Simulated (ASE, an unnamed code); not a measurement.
**What do other settings change for h-BN/fluorographene heterobilayer (74 atoms)?**

The cell holds 74 atoms: 13 B, 13 N, 24 C and 24 F. Cell: a = 9.018 Å, b = 9.017 Å, c = 22.340 Å, α = 90.0°, β = 90.0°, γ = 120.0°. It derives from BN and CF. 13 cells of h-BN (a = 2.504 Å, strained -0.12 %) and 12 cells of fluorographene (a = 2.6 Å, +0.12 %) on one hexagonal cell, twist 16.10 deg; facing planes 3.1 Å apart; 16 Å of vacuum; displaced by a Gaussian of 0.01 Å. Regions: layer 1, 26 atoms (13 B and 13 N); layer 2, 48 atoms (24 C and 24 F). Vacuum lies along c.

Geometry: as built.

Reference run: Kohn-Sham DFT, PBE+D4, PAW (set soft_2), plane waves (unnamed code), cutoff 420 eV, k-mesh 2×2×1, fermi-dirac smearing of 0.05 eV.

```
r.m.s. force component                           : 0.391 eV/Å
gap (highest filled to lowest empty level) : 1.569 eV
SCF cycles                                       : 9
time                                             : 31 s on 4 threads of Intel Xeon 6975P-C (Granite Rapids), shared host
```

Q: Estimate how much each variant changes the results, and its time and memory.
- support functions low
- support functions medium
- support functions medium, radius 3.39 Å

Differences are against the plane-wave reference (Kohn-Sham DFT, PBE+D4, PAW (set soft_2), plane waves), whose r.m.s. force component is 0.391 eV/Å. Energies are set beside the reference only for runs with its functional, potentials and electron count. Times are for 4 threads of Intel Xeon 6975P-C (Granite Rapids), shared host. The reference's time includes the DOS and grids, which some other runs skip.

```tsv
run	Δ force, r.m.s. (meV/Å)	share of r.m.s. force (%)	Δ energy (meV/atom)	Δ gap (eV)	cycles	time	host memory (GiB)
reference	-	-	-	-	9	31 s	6.7
support functions low	2.76	0.706	-5.91	0.0021	15	2.3 min	4.5
support functions medium	3.01	0.769	-5.91	-7.0e-4	17	3 min	4.8
support functions medium, radius 3.39 Å	3.03	0.774	-5.91	0	17	2.9 min	4.8
```

Among numerical settings the force difference runs from 2.8 meV/Å (support functions low) to 3.0 meV/Å (support functions medium, radius 3.39 Å). At 74 atoms the fastest of the runs at a preset level, support functions low, takes roughly 4.4 times the time of plane waves (whose run also made extra analyses, so the like-for-like ratio is larger), in 15 SCF cycles against 9. Differences between support functions and plane waves include what basis error the plane-wave run still has. 

[Logs are printed without paths, hosts, clocks, repeated set-up lines and the standing remarks that a program may print on its own settings, such as how far it seeks lower states.]

[Hosts, paths, dates, database ids (printed as entryN), source tags and the programs' standing remarks are cut or masked in the printed files.]
